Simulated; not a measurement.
**BP (honeycomb monolayer): band gap by G0W0 on PBE**

How far does one-shot GW move the PBE gap of BP (honeycomb monolayer)?

Calculated with an electronic-structure code; PBE, then G0W0 on it, plane waves, PAW.

### 1. Set-up

The cell holds 2 atoms: 1 B and 1 P. Cell: a = 3.206 Å, b = 3.206 Å, c = 23.200 Å, α = 90.0°, β = 90.0°, γ = 120.0°. Vacuum lies along c.

The structure was relaxed with PBE-D3(BJ). The runs that relaxed it are not among those shown. The Coulomb interaction is cut off across the vacuum.

### 2. The PBE band structure

Levels along a band path and on the mesh show where this functional puts the band edges.

This step: DFT, PBE, plane waves, PAW; PAW set soft_1.

File input.yaml:

```yaml
crystal:
  lattice:
    - [3.2058429119, 0.0, 0.0]
    - [-1.602921456, 2.7763414023, 0.0]
    - [0.0, 0.0, 23.2]
  atoms:
    - { symbol: B, position: [0.3333333333, 0.6666666667, 0.5] }
    - { symbol: P, position: [0.6666666667, 0.3333333333, 0.5] }
  periodic: [true, true, false]
kpoints:
  mp_grid: { grid: [9, 9, 1] }
  band_path:
    path:
      - [0, 0, 0]
      - [0.5, 0, 0]
      - [0.3333333333333, 0.3333333333333, 0]
      - [0, 0, 0]
    npoints: 10
hamiltonian:
  xc: pbe
  pseudopotentials: { kind: paw, paw: { folder: soft_1 } }
scf:
  occupations: { method: fermi_dirac, width: 0.02 }
  n_extra_bands: 4
output:
  eigenvalues: true
  write_density: true
  write_potential: true
  elf: true
  volumetric_format: npy
```

The run is started by

```console
$ dft run input.yaml --threads 8 --pin off --max-ram 17510MiB --backend cpu --events-out ev --progress --plain --runs-dir out
```

Numbers of over 12 decimals in the logs are rounded to 6 here.

Log:

```text
scf.n_extra_bands = 4 over 4 filled bands (N_el = 8.0): the run solves 8 bands
Engine: dft, aarch64-unknown-linux-gnu
Pseudopotentials: kind: paw
Pseudopotential: B, paw, valence charge 3, recommended cutoff 420 eV (normal), soft_1/B.paw
Pseudopotential: P, paw, valence charge 5, recommended cutoff 420 eV (normal), soft_1/P.paw
Functional definition: PBE
  parameter kappa = 0.804
  parameter beta = 0.066725
  exchange = pbe_x(kappa = kappa, mu = beta*pi^2/3)
  correlation = pbe_c(beta = beta)
Crystal: 2 atoms, lattice volume = 206.492 Å³
Basis set: ecut = 420 eV, 4085 PW (Γ)
Bands: 8, of which v1, the nominal top of the filled ones, is band 4 counted from 1 (3 counted from 0)
Symmetry: 12 space group operations
Space group: P-6m2 (ITA 187), of the structure as read, at distance tolerance 5.9e-5 Å
k-points: 12 of 81 (time reversal used)
Non-local potential: B, projectors of the file, l = 0: 2, l = 1: 2, l = 2: 1
Non-local potential: P, projectors of the file, l = 0: 2, l = 1: 2, l = 2: 1
PAW form: soft (Blöchl's): semilocal exchange-correlation on the pseudo side does not see the compensation charge
PAW one-centre angular grid: B, 110 points (default); XC on 64 Gauss nodes
PAW one-centre angular grid: P, 110 points (default); XC on 64 Gauss nodes
Initial density: superposition of atomic densities (neutral atoms: chi_scale 0, normalization atom)
Initial wavefunctions: pseudopotential atomic-orbital guess
Functional: x = pbe(κ = 0.804, μ = 0.219515), c = pbe(β = 0.066725)
SCF iter   1: F=—  HF=-912.512638 eV  |F-HF|=—  |Δ(HF+E_count)|=         —  Δρ=3.14e-2  dr2=2.49e0  ethr=3.10e-3  ⟨swp⟩=11.9  Hψ=1359  notcnv=0
preconditioner: auto → LDOS  [metal: Δε(μ)=0.018 eV  Ē_g=12.016 eV  σ=0.020 eV  W_gap=0.22  n_scr=10 (ndim 8)  ℏωp=7.3 eV  f_vac=0.766  D(μ)=1.17/eV (n_scr^D=6)  β→1.0]
SCF iter   2: F=—  HF=-911.632533 eV  |F-HF|=—  |Δ(HF+E_count)|=   8.80e-1  Δρ=9.55e-3  dr2=1.13e-1  ethr=3.10e-3  ⟨swp⟩=4.8  Hψ=390  notcnv=0
preconditioner: auto → none  [insulator: Δε(μ)=1.064 eV  Ē_g=11.236 eV  σ=0.020 eV  W_gap=1.00  n_scr=10 (ndim 8)  ℏωp=7.3 eV  f_vac=0.779  D(μ)=0.00/eV (n_scr^D=0)  ε∞_Penn≈1.4  β→0.5]
SCF iter   3: F=—  HF=-911.676194 eV  |F-HF|=—  |Δ(HF+E_count)|=   4.37e-2  Δρ=2.07e-3  dr2=4.49e-3  ethr=1.41e-3  ⟨swp⟩=3.5  Hψ=276  notcnv=0
SCF iter   4: F=—  HF=-911.684174 eV  |F-HF|=—  |Δ(HF+E_count)|=   7.98e-3  Δρ=6.52e-4  dr2=1.24e-3  ethr=5.61e-5  ⟨swp⟩=4.9  Hψ=294  notcnv=0
SCF iter   5: F=—  HF=-911.683894 eV  |F-HF|=—  |Δ(HF+E_count)|=   2.79e-4  Δρ=9.54e-5  dr2=8.64e-6  ethr=1.55e-5  ⟨swp⟩=2.9  Hψ=195  notcnv=0
SCF iter   6: F=—  HF=-911.683902 eV  |F-HF|=—  |Δ(HF+E_count)|=   7.95e-6  Δρ=1.37e-5  dr2=3.84e-7  ethr=1.08e-7  ⟨swp⟩=3.6  Hψ=224  notcnv=0
SCF iter   7: F=-911.683903 eV  HF=-911.683902 eV  |F-HF|=8.19e-8  |Δ(HF+E_count)|=   2.89e-8  Δρ=1.18e-6  dr2=1.44e-9  ethr=1.25e-9  ⟨swp⟩=7.7  Hψ=634  notcnv=0
SCF 1 converged in 7 iterations: F = -911.683903 eV  dr2 = 1.44e-9
  greatest PAW one-centre occupation: 0.768 electrons in one spin orbital (limit 2), on the P atom at site 1 (counted from 0), in its partial waves of l = 0
NSCF: frozen V_eff on 31 k-points
WARN: The output density's exchange-correlation potential varies sharply where the density is thin. Do not read a vacuum level from v_tot or v_xc, or from such a field of the output density. On a cell that repeats whose density bears no net charge and no dipole along the vacuum's axis use v_es (v_loc + v_h of the components); under efield.dipole_correction with no amplitude use v_es + v_field, which holds any externa [...]
SCF converged after 7 iterations
Free energy (F): -911.683903 eV
Harris-Foulkes:  -911.683902 eV  (|F-HF|=8.19e-8)
Internal energy: -911.683903 eV  (E = F + TS)
E sigma→0 (E₀):  -911.683903 eV
Fermi energy:    -4.665987 eV
--- Per-component energies (eV) ---
  E_band       = -89.140784
  E_kinetic    = 117.714186
  E_local      = -3440.666924  (includes V_loc(G=0)·N_el)
  E_nonlocal   = 40.725485
  E_hartree    = 1650.991696
  E_xc         = -105.063476
  E_vxc        = -98.590313  (∫ρ·V_xc dr)
  E_paw        = -636.409759  (= ΣΔE_a)
  E_vpaw       = -10.306612  (= ΣTr[D̂ρ^β])
  E_aug_tail   = 0.000005  (compensation charges beyond the density's cutoff)
  E_ewald      = 1461.024884
  E_smearing   = -0.000000  (= −TS)
  E_closure    = 0.000000  (closes the sum)
  Σ components = -911.683903   (vs F -911.683903, Δ=0.00e0)
--- Band table (eV; the first three rows and the last of 12) ---
  k-point 0: bands = ["-18.8277", "-9.2786", "-6.7697", "-6.7697", "-1.3624 (-1.3625°)", "-0.4422", "-0.4422", "-0.2351"]
  k-point 1: bands = ["-18.6396", "-9.0743", "-7.6747", "-7.1153", "-1.1635 (-1.1636°)", "-0.7317 (-0.7318°)", "0.0005", "0.3033"]
  k-point 2: bands = ["-18.0854", "-9.5720", "-8.4707", "-7.8004", "-1.4136", "-0.3940 (-0.3941°)", "0.5316", "0.7580"]
  k-point 11: bands = ["-15.3785", "-13.0375", "-11.4042", "-5.1085", "-4.2235", "1.2650", "2.1894", "3.3531"]
  ° read free of the cell's end (the report's vacuum.weakly_bound_levels)
```

Run time: 1.1 s. Hardware: 8 threads of Arm Neoverse V1, shared host; peak memory 0.48 GiB; 7.2 s of CPU time.

Reading the cycles: dr2 is the Hartree energy of the density residual (eV), the measure of convergence; HF is the Harris–Foulkes estimate of the energy, which meets the free energy F at convergence.

This step gave:

* filled bands: 4
* gap: 0.8850 eV
* valence top at: K
* conduction bottom at: K
* least direct gap: 0.8850 eV
* cell height: 23.2 Å
* thickness between outer atoms: 0 Å
* ionisation potential (top face): 5.108 eV
* electron affinity (top face): 4.223 eV

Over mesh and path the gap is 0.885 eV, direct, at k = (0.333, 0.333, 0.000). The program's warnings for this run: xc potential rough in thin density.

The electronic bands at the labelled points (eV, zero at the top of the highest nominally filled band; v1 is the highest filled band, c1 the lowest empty one):

| point | v4 | v3 | v2 | v1 | c1 | c2 | c3 | c4 |
| --- | --- | --- | --- | --- | --- | --- | --- | --- |
| Γ | -13.72 | -4.17 | -1.66 | -1.66 | 3.75 | 4.67 | 4.67 | 4.87 |
| halfway | -12.78 | -4.98 | -3.15 | -2.86 | 3.55 | 4.95 | 5.13 | 6.08 |
| M | -10.91 | -8.35 | -3.66 | -1.06 | 1.46 | 2.86 | 7.84 | 8.79 |
| halfway | -10.67 | -8.15 | -5.02 | -0.72 | 1.38 | 4.85 | 7.54 | 8.05 |
| K | -10.27 | -7.93 | -6.30 | 0.00 | 0.89 | 6.37 | 7.30 | 8.46 |
| halfway | -12.48 | -5.30 | -3.81 | -2.82 | 4.57 | 4.84 | 5.39 | 6.44 |
| Γ | -13.72 | -4.17 | -1.66 | -1.66 | 3.75 | 4.67 | 4.67 | 4.87 |

The electronic bands as a text plot (rows in eV, shown from -8.0 to 4.9 only):

```
    4.6 |+++++  ++                 +                +++++++++++++
    4.1 |   ++++++  ++            +                      +++++++
    3.5 |+++      ++++          ++                ++            +
    3.0 |             ++++++++++
    2.5 |               ++                     +++
    1.9 |                 ++                 ++
    1.4 |                   ++++++++++     ++
    0.9 |                             +++++
    0.3 |
   -0.2 |                            ********
   -0.8 |                      ******        **
   -1.3 |                 *****
   -1.8 |*****          **                     ***         ******
   -2.4 |   ******    **                          **     ****
   -2.9 |         ****                              *****
   -3.4 |     ****    ********                        *****
   -4.0 |*********            **                    **     ******
   -4.5 |                       ***               **  ***
   -5.0 |         **               *           ***  **
   -5.6 |                           **       **
   -6.1 |           **                *******     **
   -6.7 |             **                       ***
   -7.2 |
   -7.7 |               **            *********
         Γ                   M           K                      Γ
```

Electrostatic potential energy in the ca plane at fractional y = 0.333, with atoms of P within 0.2 Å of it. With pseudopotentials it is smooth inside the atoms' cores, unlike the true potential.

Values in eV, 5 rows by 16 columns, each cell a mean:
```
  0   0   0   0   0   0  -1 -15 -25  -3   0   0   0   0   0   0
  0   0   0   0   0   0  -1 -25 -34  -6   0   0   0   0   0   0
  0   0   0   0   0   0  -1 -16 -25  -3   0   0   0   0   0   0
  0   0   0   0   0   0   0  -5  -7  -1   0   0   0   0   0   0
  0   0   0   0   0   0   0  -4  -7  -1   0   0   0   0   0   0
```
Columns run along c (16.0 Å, from fractional 0.16 to 0.84 of the cell; values clipped at the 3rd and 97th percentile), rows up along a (3.2 Å). Atoms in or near the plane, at fractional coordinates: P at (0.50, 0.67).

Valence density in the ca plane at fractional y = 0.333, with atoms of P within 0.2 Å of it. It is the smooth field of the valence electrons, not physical close to the nuclei.

Values in e/Å³, 5 rows by 16 columns, each cell a mean:
```
0.00 0.00 0.00 0.00 0.00 0.00 0.04 0.44 0.61 0.14 0.01 0.00 0.00 0.00 0.00 0.00
0.00 0.00 0.00 0.00 0.00 0.00 0.06 0.44 0.39 0.19 0.01 0.00 0.00 0.00 0.00 0.00
0.00 0.00 0.00 0.00 0.00 0.00 0.04 0.44 0.61 0.14 0.01 0.00 0.00 0.00 0.00 0.00
0.00 0.00 0.00 0.00 0.00 0.00 0.02 0.24 0.38 0.07 0.00 0.00 0.00 0.00 0.00 0.00
0.00 0.00 0.00 0.00 0.00 0.00 0.02 0.23 0.36 0.07 0.00 0.00 0.00 0.00 0.00 0.00
```
Columns run along c (16.0 Å, from fractional 0.16 to 0.84 of the cell), rows up along a (3.2 Å). Atoms in or near the plane, at fractional coordinates: P at (0.50, 0.67).

### 3. One-shot GW

G0W0 replaces the xc potential by a self-energy built once from the orbitals of the start. Levels are corrected in the window of bands that the input names, at points of the mesh.

This step: G0W0 on PBE, plane waves, PAW; PAW set soft_1.

input.yaml, the sections that differ from step 2:

```yaml
kpoints:
  mp_grid: { grid: [6, 6, 1] }
scf:
  occupations: { method: fixed }
  convergence: { dr2_threshold: 1.0e-10 }
gw:
  n_empty_bands: 245
  ecut_chi: 65.0
  qp_bands: [v2, c2]
  qp_kpoints: band_edges
  screening: { model: contour_deformation }
# crystal, hamiltonian: as in step 2
# output: removed
```

Log:

```text
[...]
Crystal: 2 atoms, lattice volume = 206.492 Å³
Basis set: ecut = 420 eV, 4085 PW (Γ)
Bands: 8, of which v1, the nominal top of the filled ones, is band 4 counted from 1 (3 counted from 0)
[... 1 set-up line as in the run before ...]
[...]
k-points: 7 of 36 (time reversal used)
[...]
SCF iter   1: F=—  HF=-912.486080 eV  |F-HF|=—  |Δ(HF+E_count)|=         —  Δρ=3.09e-2  dr2=2.37e0  ethr=3.10e-3  ⟨swp⟩=7.6  Hψ=518  notcnv=0  defer=13
[...]
SCF iter   9: F=-911.673840 eV  HF=-911.673840 eV  |F-HF|=9.66e-12  |Δ(HF+E_count)|=  1.47e-10  Δρ=1.08e-7  dr2=2.16e-11  ethr=1.25e-12  ⟨swp⟩=12.1  Hψ=478  notcnv=0
SCF 1 converged in 9 iterations: F = -911.673840 eV  dr2 = 2.16e-11
[...]
NSCF: frozen V_eff on 7 k-points
G₀W₀ screening: q 1/7
[... further progress lines ...]
SCF converged after 9 iterations
Free energy (F): -911.673840 eV
[...]
Internal energy: -911.673840 eV  (E = F + TS)
E sigma→0 (E₀):  -911.673840 eV
Fermi energy:    -5.101863 eV
[...]
--- Band table (eV; the first three rows and the last of 7) ---
[...]
° read free of the cell's end (the report's vacuum.weakly_bound_levels)
--- G₀W₀: contour deformation, 7 samples at zero and on the imaginary axis and 2 off it, 36 q-points, 245 empty bands' worth ---
  eigenvalues of the whole cell's RPA ε∞ on this k-mesh (on a slab, of 1 + 4πα/V) = 1.1059, 7.5281, 7.5281; static W/v taken at q = 0 is 0.379199
  bands read: the sum over 249 bands ends inside a degenerate multiplet in 1 slot, whose members it reads at an even weight; the widest, k=0: bands 249 to 250 (counted from 1) at 1/2 each
  gw.qp_kpoints: band_edges: 5 of 7 stored k-points solved, in 1 pass; an edge of the gap read off the rows below is read off those points alone
    valence top: of the k-points left out ik 5 came nearest to being solved in a further pass, in band 4 (counted from 1, as in the quasiparticle table): it holds the edge there only if its correction is more favourable than any solved in that band by at least 1.245 eV; those differ by 0.056 eV
    conduction bottom: of the k-points left out ik 5 came nearest to being solved in a further pass, in band 5 (counted from 1, as in the quasiparticle table): it holds the edge there only if its correction is more favourable than any solved in that band by at least 0.856 eV; those differ by 0.524 eV
  `?` marks the rows in doubt; gw_qp.tsv's column doubts and the gw_qp event give each row's grounds
    ik  band        ε_KS         Σx   Σc(E_QP)       V_xc       Z   E_QP_lin       E_QP  E_QP is
     0     3     -6.7717   -17.7791     2.4234   -15.1572  0.6150    -6.9758    -6.9702  root
     0     4     -6.7717   -17.7791     2.4234   -15.1572  0.6150    -6.9758    -6.9702  root
     0     5     -1.3628    -1.6738    -2.5560    -4.2261  0.6976    -1.3665    -1.3665  root
     0     6     -0.4420    -7.7302    -4.9183   -13.2356  0.6064     0.2218     0.1451  root
     1     3     -8.5719   -18.1922     3.0888   -14.8831  0.5769    -8.8006    -8.7922  root ?
     1     4     -7.4507   -17.7598     2.6253   -14.9123  0.6070    -7.6804    -7.6729  root
     1     5     -1.1488    -6.7039    -4.4096   -11.6018  0.6216    -0.6146    -0.6606  root
     1     6     -0.7523    -2.4902    -2.8434    -5.4197  0.6838    -0.6653    -0.6662  root
     2     3     -8.3982   -17.9552     3.0036   -14.6998  0.5910    -8.6592    -8.6500  root ?
     2     4     -7.5109   -14.0224     2.3480   -11.4295  0.5504    -7.7676    -7.7558  root ?
     2     5     -1.9282    -7.7153    -4.5240   -12.7592  0.6206    -1.3560    -1.4084  root
     2     6     -1.5726    -6.7955    -4.6316   -11.7021  0.5428    -1.2890    -1.2976  root ?
     3     3     -8.7671   -18.0622     3.1576   -14.6404  0.5895    -9.0423    -9.0313  root ?
     3     4     -6.1684   -13.6955     1.4351   -12.0255  0.5978    -6.4119    -6.4032  root ?
     3     5     -3.6460    -7.1448    -3.4689   -10.8957  0.6202    -3.3520    -3.3639  root
     3     6     -2.2532    -7.7572    -4.4442   -12.7083  0.6176    -1.7027    -1.7464  root
     6     3    -11.4055   -17.5920     4.1318   -13.2488  0.5075   -11.6273   -11.6168  root ?
     6     4     -5.1019   -13.7057     0.7772   -12.7398  0.6158    -5.2953    -5.2906  root
     6     5     -4.2294    -7.4957    -3.2317   -11.0244  0.6180    -3.9192    -3.9323  root
     6     6      1.2648    -3.4221    -4.1925    -7.7821  0.6757     1.4344     1.4322  root
```

Run time: 18 s. Hardware: 8 threads; peak memory 2.2 GiB; 2.3 min of CPU time.

This step gave:

* bands summed: 249
* plane waves in the screening matrix: 235
* q-points in the mesh: 36
* G0W0 gap over the corrected points: 1.358 eV
* k of the valence top: 0.3333, 0.3333, 0
* k of the conduction bottom: 0.3333, 0.3333, 0
* starting gap on the mesh: 0.8725 eV
* Z at the valence top: 0.6158
* Z at the conduction bottom: 0.6180
* least direct G0W0 gap over the corrected points: 1.358 eV

Over 5 of 7 irreducible mesh points the G0W0 gap is 1.358 eV, direct, at k = (0.333, 0.333, 0.000). The PBE gap of this run on the mesh is 0.873 eV. The two states that bound the G0W0 gap lie that far apart at the start, so the correction of the gap is 1.358 − 0.873 = +0.485 eV. The start of this run differs from the step before in mesh (9×9×1 and 6×6×1). The program marks 7 of the 20 corrected levels as in doubt (Z under floor), neither edge state among them.

Labels follow the order of the start: v1 is the top filled band, c1 the lowest empty one; levels that stay degenerate share a row, the window can cut a multiplet, doubted levels are not marked in this list, bands outside the window were not corrected, and the list may be a part of the corrected levels. The levels before and after the correction (eV, zero at the valence-band top of each column):

|  | conduction bottom | valence top |
| --- | --- | --- |
| Kohn-Sham | 0.87 | 0.00 |
| G0W0 | 1.36 | 0.00 |

|  | level | occupation | energy (eV) |
| --- | --- | --- | --- |
| Kohn-Sham | (0.333 0.333 0) v2 | 2 | -6.304 |
| Kohn-Sham | (0.333 0.333 0) v1 | 2 | 0.000 |
| Kohn-Sham | (0.333 0.333 0) c1 | 0 | 0.873 |
| Kohn-Sham | (0.333 0.333 0) c2 | 0 | 6.367 |
| G0W0 | (0.333 0.333 0) v2 | 2 | -6.326 |
| G0W0 | (0.333 0.333 0) v1 | 2 | 0.000 |
| G0W0 | (0.333 0.333 0) c1 | 0 | 1.358 |
| G0W0 | (0.333 0.333 0) c2 | 0 | 6.723 |

The parts of the quasiparticle energy for the two states that bound the G0W0 gap, in eV on the run's own scale (QP = start + Σx + Σc − Vxc, with Σc at the quasiparticle energy):

| edge | k | band | start | Σx | Σc | Vxc | Z | QP |
| --- | --- | --- | --- | --- | --- | --- | --- | --- |
| valence top | (0.333, 0.333, 0.000) | 4 | −5.102 | −13.706 | 0.777 | −12.740 | 0.616 | −5.291 |
| conduction bottom | (0.333, 0.333, 0.000) | 5 | −4.229 | −7.496 | −3.232 | −11.024 | 0.618 | −3.932 |

### 4. Side by side

Each gap is the least one over the points named; times are wall times on shared hosts, not benchmarks. A G0W0 time includes the run's own self-consistent start. Rows marked * are further runs, not shown as steps, whose inputs differ from the G0W0 step on the same start in the columns given; solver thresholds can differ too.

| level | mesh | files, cutoff | bands summed, screening | points | gap (eV) | valence top | conduction bottom | least direct gap (eV) | time |
| --- | --- | --- | --- | --- | --- | --- | --- | --- | --- |
| PBE | 9×9×1 | soft_1 PAW, 420 eV | - | mesh and path | 0.885 | (0.333, 0.333, 0.000) | (0.333, 0.333, 0.000) | 0.885 | 1.1 s |
| G0W0@PBE* | 6×6×1 | soft_1 PAW, 420 eV | 105, 36 eV | 5 of 7 irreducible mesh points | 1.352 | (0.333, 0.333, 0.000) | (0.333, 0.333, 0.000) | 1.352 | 4.9 s |
| G0W0@PBE | 6×6×1 | soft_1 PAW, 420 eV | 249, 65 eV | 5 of 7 irreducible mesh points | 1.358 | (0.333, 0.333, 0.000) | (0.333, 0.333, 0.000) | 1.358 | 18 s |

### 5. What came out

```
PBE gap over mesh and path                       : 0.885 eV, direct, at k = (0.333, 0.333, 0.000)
G0W0@PBE gap over 5 of 7 irreducible mesh points : 1.358 eV, direct, at k = (0.333, 0.333, 0.000)
GW settings                                      : 6×6×1 mesh, 245 empty bands, screening to 65 eV, PAW set soft_1 files
known limits                                     : finite bands, screening cutoff and k mesh; no spin-orbit coupling in G0W0; screening cutoff under 40 eV in some runs
```

In words: Over 5 of 7 irreducible mesh points the G0W0 gap is 1.358 eV, direct, at k = (0.333, 0.333, 0.000). The PBE gap of this run on the mesh is 0.873 eV. The two states that bound the G0W0 gap lie that far apart at the start, so the correction of the gap is 1.358 − 0.873 = +0.485 eV. The valence state moves by −5.291 − (−5.102) = −0.189 eV and the conduction state by −3.932 − (−4.229) = +0.297 eV, on the run's own scale; with 105 bands the edge states move by +0.033 and +0.512 eV, so the split between the edges depends on the bands and cutoff. Both edges that PBE shows over mesh and path lie at k points where levels were corrected. Levels at other points were not corrected, so a lower G0W0 gap elsewhere in the zone is not ruled out. From 105 bands and 36 eV to 249 bands and 65 eV the gap moves by 1.358 − 1.352 = +0.006 eV; bands and screening cutoff rise together, so their parts are not told apart. Two runs can't test a law of convergence, so the limit is not known. For the G0W0 step: the program marks 7 of the 20 corrected levels as in doubt (Z under floor), neither edge state among them. The G0W0 runs are scalar-relativistic. No pair of G0W0 runs that differ in the mesh alone is shown (6×6×1 is a supercell whose nearest images lie 19 Å apart), so the error from the mesh is not known here. G0W0 is shown with one set of atomic data (soft_1 PAW), so the error from the files is not known here. A screening cutoff under 40 eV is crude: G0W0@PBE with 105 bands at 36 eV.

[Paths, hosts, dates, memory and timing lines, banners, echoed tables and standing remarks are left out of the program output.]

[Logs are printed without paths, hosts, clocks, repeated set-up lines and the standing remarks that a program may print on its own settings, such as how far it seeks lower states.]

[Runs of the session that timed out or met a known fault of the program may be left out.]

[Cells called generated may have been cut or substituted from an entry of the Crystallography Open Database or the Materials Project.]

[Hosts, paths, dates, database ids (printed as entryN), source tags and the programs' standing remarks are cut or masked in the printed files.]
